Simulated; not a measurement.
Computed results, one entry a study.

### Nb2COF MXene bilayer (AB) in a perpendicular field

The cell holds 10 atoms: 2 F, 4 Nb, 2 C and 2 O. Its edges and angles: a = 3.119 Å, b = 3.119 Å, c = 30.592 Å, α = 90.0°, β = 90.0°, γ = 120.0°. Regions: layer 1: Nb2COF MXene, 5 atoms (1 F, 2 Nb, 1 C and 1 O); layer 2: Nb2COF MXene, 5 atoms (1 F, 2 Nb, 1 C and 1 O). Vacuum lies along c.

```xyz
10
Lattice="3.1194 0.0000 0.0000 -1.5597 2.7015 0.0000 0.0000 0.0000 30.5918" Properties=species:S:1:pos:R:3
F     0.0000    1.8010    9.0000
Nb    1.5597    0.9005   10.4236
C     0.0000    0.0000   11.5704
Nb    0.0000    1.8010   12.8152
O     1.5597    0.9005   13.9017
F     1.5597    0.9005   16.7263
Nb    0.0000    0.0000   18.1185
C     0.0000    1.8010   19.2676
Nb    1.5597    0.9005   20.5146
O     0.0000    0.0000   21.5918
```

* method: plane-wave DFT, PBE-D3(BJ), built-in PAW (and 3 further levels or steps)
* program: unnamed code
* settings of one run: cutoff 420 eV, 18×18×1 k-mesh, smearing width 0.05 eV, 2 layers, stack Nb2COF MXene bilayer (AB), PAW set soft 2
* cost: 11 runs, 8.4 min in all on 4 threads of Intel Xeon 6975P-C (Granite Rapids), shared host (the runs of this entry)
* notes: The program’s warnings: xc potential rough in thin density. There is no gap over 0.03 eV, with or without the field. The first relaxation ran with spin and lost its moment, and the later runs have none; other magnetic states were not tried. Spin-orbit coupling is left out. The MXene’s terminations sit over the metal atoms of its far layer; the site over carbon or nitrogen, which some compounds prefer, was not run.
* gap without field: none
* work function, upper face: 5.95 eV
* step between the vacuum levels: 1.13 eV
* equivalent conductor thickness, atoms held: 13.2 Å
* equivalent conductor thickness, atoms relaxed: 13.7 Å

The induced dipole equals that of a perfect conductor 13.23 Å thick, while the outer atoms lie 12.59 Å apart. The two faces differ: the vacuum level above lies 1.13 eV higher than the one below.

[Logs are printed without paths, hosts, clocks, repeated set-up lines and the standing remarks that a program may print on its own settings, such as how far it seeks lower states.]

[Hosts, paths, dates, database ids (printed as entryN), source tags and the programs' standing remarks are cut or masked in the printed files.]

[Maps of the electrostatic potential energy from the program leave out the sawtooth potential of an applied field or a dipole correction, so their vacuum need not be flat; planar profiles and work functions include it.]
